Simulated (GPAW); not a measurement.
# Mn pairs in GaAs: coupling against distance

Two Mn atoms replace host atoms of GaAs on its cation sites. How does their coupling change with their distance?

Calculated with GPAW 26.7.0; PBE; plane waves with GPAW's PAW setups, scalar-relativistic.

### Step 1. Starting point

The structure is orthorhombic, space group Cmm2 (No. 35). The conventional cell has a = 15.989 Å, b = 15.989 Å, c = 5.653 Å, α = 90.00°, β = 90.00°, γ = 90.00°. Mn has 4 As at 2.45 Å nearest. Nearest to As lie 3 Ga at 2.45 Å and 1 Mn at 2.45 Å. Nearest to Ga lie 4 As at 2.45 Å. Nearest to As lie 4 Ga at 2.45 Å. Nearest to As lie 4 Ga at 2.45 Å. Model cell: substitutional dopants on the host's lattice, its constants typed without a cited source, atoms not relaxed. Farther neighbours are not listed.

This is the first member shown.

### Step 2. The first member

This run shows input and output; the others differ as the table says.

order1.py

```python
import json
import numpy as np
from ase import Atoms
from ase.parallel import paropen, parprint
from gpaw import GPAW

atoms = Atoms(['Mn', 'As', 'Ga', 'As', 'Ga', 'As', 'Ga', 'As', 'Ga', 'As', 'Ga', 'As', 'Ga', 'As', 'Ga', 'As', 'Ga', 'As', 'Ga', 'As', 'Ga', 'As', 'Ga', 'As', 'Ga', 'As', 'Ga', 'As', 'Ga', 'As', 'Mn', 'As'],
    cell=[[11.306, 0.0, 0.0],
         [0.0, 11.306, 0.0],
         [0.0, 0.0, 5.653]],
    scaled_positions=[[0.0, 0.0, 0.0],
         [0.125, 0.125, 0.25],
         [0.0, 0.25, 0.5],
         [0.125, 0.375, 0.75],
         [0.25, 0.0, 0.5],
         [0.375, 0.125, 0.75],
         [0.25, 0.25, 0.0],
         [0.375, 0.375, 0.25],
         [0.0, 0.5, 0.0],
         [0.125, 0.625, 0.25],
         [0.0, 0.75, 0.5],
         [0.125, 0.875, 0.75],
         [0.25, 0.5, 0.5],
         [0.375, 0.625, 0.75],
         [0.25, 0.75, 0.0],
         [0.375, 0.875, 0.25],
         [0.5, 0.0, 0.0],
         [0.625, 0.125, 0.25],
         [0.5, 0.25, 0.5],
         [0.625, 0.375, 0.75],
         [0.75, 0.0, 0.5],
         [0.875, 0.125, 0.75],
         [0.75, 0.25, 0.0],
         [0.875, 0.375, 0.25],
         [0.5, 0.5, 0.0],
         [0.625, 0.625, 0.25],
         [0.5, 0.75, 0.5],
         [0.625, 0.875, 0.75],
         [0.75, 0.5, 0.5],
         [0.875, 0.625, 0.75],
         [0.75, 0.75, 0.0],
         [0.875, 0.875, 0.25]],
    pbc=True,
    magmoms=[4.5, 0.0, 0.0, 0.0, 0.0, 0.0, 0.0, 0.0, 0.0, 0.0, 0.0, 0.0, 0.0, 0.0, 0.0, 0.0, 0.0, 0.0, 0.0, 0.0, 0.0, 0.0, 0.0, 0.0, 0.0, 0.0, 0.0, 0.0, 0.0, 0.0, 4.5, 0.0])
atoms.calc = GPAW(mode={'name': 'pw', 'ecut': 450},
    xc='PBE',
    kpts={'size': (3, 3, 5), 'gamma': True},
    occupations={'name': 'fermi-dirac', 'width': 0.05},
    convergence={'density': 1e-05, 'energy': 1e-05},
    maxiter=200,
    mixer={'name': 'pulay', 'beta': 0.05, 'nmaxold': 6, 'weight': 50},
    symmetry={'tolerance': 1e-4},
    txt='order1.txt')
e = atoms.get_potential_energy(force_consistent=True)
res = {'free_energy': e, 'energy_sigma0': atoms.get_potential_energy(), 'fermi_energy': atoms.calc.get_fermi_level()}
res['moments'] = atoms.get_magnetic_moments().tolist()
res['total'] = atoms.get_magnetic_moment()
parprint('site moments (muB):', np.round(res['moments'], 3))
parprint(f"total moment: {res['total']:.3f} muB")
parprint(f'free energy: {e:.6f} eV')
atoms.calc.write('order1.gpw')
with paropen('results.json', 'w') as f:
    json.dump(res, f)
```

Command:

```sh
OMP_NUM_THREADS=1 mpirun -n 4 gpaw python order1.py > order1.log
```

Numbers of over 12 decimals in the logs are rounded to 6 here.

The log of the run:

```text
site moments (muB): [ 3.584e+00 -4.000e-02  1.500e-02 -3.000e-03  1.500e-02 -3.000e-03
  8.000e-03 -8.000e-03  1.100e-02 -2.000e-03  3.100e-02 -2.300e-02
  1.000e-03 -3.000e-03  1.100e-02 -2.000e-03  1.100e-02 -2.000e-03
  1.000e-03 -3.000e-03  3.100e-02 -2.300e-02  1.100e-02 -2.000e-03
  8.000e-03 -4.000e-02  1.500e-02 -2.300e-02  1.500e-02 -2.300e-02
  3.584e+00 -8.300e-02]
total moment: 8.000 muB
free energy: -142.784664 eV

--- order1.txt ---
Input parameters:
  mode=PW(ecut=450),
  convergence={'density': 1e-05, 'energy': 1e-05},
  kpts=MonkhorstPack(size=(3, 3, 5), gamma=True),
  maxiter=200,
  mixer=Pulay(name='pulay', nmaxold=6, beta=0.05, weight=50, sigma=0.015, g_ss=None),
  occupations=Occupations(name='fermi-dirac', width=0.05),
  symmetry=Symmetry(tolerance=0.0001),
  xc=XC(name='PBE')

Diagonalizing LCAO Hamiltonian
Converting LCAO to pw mode
        .---------------------------.
       /|                           |
      / |                           |
     /  |  As            As         |
    /   |       As            As    |
   /  Ga|           Ga              |
  /    As         As As         As  |
 *      .--Ga-------------Ga--------.
 |     / As As         As As       /
 | Ga /      Ga  Ga        Mn     /
 |   Ga Ga    As   Ga Ga    As   /
 |  /As            As           /
 | /      Ga            Ga     /
 |/                           /
 Mn------------Ga------------*

Atoms  # Å, Bohr magnetons
|    | symbol |        x |        y |        z |    initial magnetic moments |
|----|--------|----------|----------|----------|-----------------------------|
[...]
Zero:              0.562742
  External:          0.000000
  Xc:             -189.977093
  Entropy:          -0.036958
  Spinorbit:         0.000000
  ----------------------------
  Free energy:    -142.784664
  Extrapolated:   -142.766185

dipole moment: (-112.082799, -112.082799, -111.977313)  # |e|*Ang

Total magnetic moment: (0.000000, 0.000000, 8.000162)

Local magnetic moments
|        x |        y |         z |
|----------|----------|-----------|
| 0.000000 | 0.000000 |  3.584111 |  # Mn   0
| 0.000000 | 0.000000 | -0.040452 |  # As   1
| 0.000000 | 0.000000 |  0.014749 |  # Ga   2
| 0.000000 | 0.000000 | -0.002924 |  # As   3
| 0.000000 | 0.000000 |  0.014749 |  # Ga   4
[...]
| 0.000000 | 0.000000 |  0.014749 |  # Ga  28
| 0.000000 | 0.000000 | -0.023036 |  # As  29
| 0.000000 | 0.000000 |  3.584111 |  # Mn  30
| 0.000000 | 0.000000 | -0.082711 |  # As  31

Fermi level: 4.867
Eigenvalues  # (at kpt = [0.000, 0.000, 0.000])
| band index |      eig [eV] | occ [0-1] |      eig [eV] | occ [0-1] |
|------------|---------------|-----------|---------------|-----------|
|          0 |       -76.254 |     1.000 |       -72.293 |     1.000 |
|        ... |               |           |               |           |
|         68 |         3.251 |     1.000 |         3.619 |     1.000 |
|         69 |         3.332 |     1.000 |         4.400 |     1.000 |
|         70 |         3.414 |     1.000 |         4.412 |     1.000 |
|         71 |         3.582 |     1.000 |         4.521 |     0.999 |
[...]
|         80 |         5.453 |     0.000 |         6.221 |     0.000 |
|         81 |         5.661 |     0.000 |         6.626 |     0.000 |
|         82 |         5.733 |     0.000 |         6.797 |     0.000 |
|        ... |               |           |               |           |
|        100 |         8.631 |     0.000 |         8.765 |     0.000 |

No gap
No difference between direct/indirect transitions

[key lines of the parts left out:]
Converged in 32 steps
```

Wall time 16 min (4 MPI ranks of Arm Neoverse V1, shared host); peak memory 2.7 GiB; 63 min of CPU time.

After 32 cycles the largest moment stands at 3.58 μB.

### Step 3. The series

All use a 3×3×5 mesh. Each member is run with parallel and with opposed moments. For E = −J e1·e2 with unit vectors, counted once a pair, J = (E_opposed − E_parallel) / 2n, n being the images of the partner at that distance, since the cell repeats. Farther images are folded into J, and in so small a cell they can weigh as much as the nearest, so J is an effective number of this cell and no pair coupling.

```csv
distance (Å),"atoms, n",parallel (eV),opposed (eV),opposed less parallel (meV),J (meV),"mean moment, parallel (μB)","mean moment, opposed (μB)","net moment, parallel (μB a cell)"
4.00,"32, 1",-142.7847,-142.5360,+248.63,+124.31,3.58,3.53,8.00
5.65,"32, 2",-142.7372,-142.5235,+213.68,+53.42,3.58,3.56,8.00
6.92,"32, 4",-142.6893,-142.5206,+168.65,+21.08,3.59,3.60,8.00
7.99,"32, 4",-142.7310,-142.4964,+234.61,+29.33,3.58,3.58,8.00
```

```
distance (Å) 6.92: J = +168.65 / (2 × 4) = +21.08 meV
```

### Step 4. Summary of results

| Quantity | Value |
| --- | --- |
| strongest coupling | +124.31 meV at distance (Å) 4.00 |
| parallel lower at | 4.00, 5.65, 6.92, 7.99 |
| opposed lower at | no member |

**Reading.** Parallel moments are lower wherever the coupling is resolved; it is strongest at distance (Å) 4.00, +124.31 meV, and stands at +29.33 meV for the last member. Differences under about 1 meV are not resolved, and mesh and smearing were not tested in this series. The atoms were not relaxed, which can shift moments and couplings. The cells are small and neutral, with no compensating defects, so carriers and concentrations exceed those of most samples. Trends hold for the rows shown; the series may have further members. Spin–orbit coupling is left out.

[Logs and program files are shortened in this print: banners, set-up blocks, solver, clock and traceback lines can be left out without a mark of their own.]

[Logs are printed without paths, hosts, clocks, repeated set-up lines and the standing remarks that a program may print on its own settings, such as how far it seeks lower states.]

[Hosts, paths, dates, database ids (printed as entryN), source tags and the programs' standing remarks are cut or masked in the printed files.]

[Where a cell is said to come from a database of computed structures, the database is the Materials Project.]
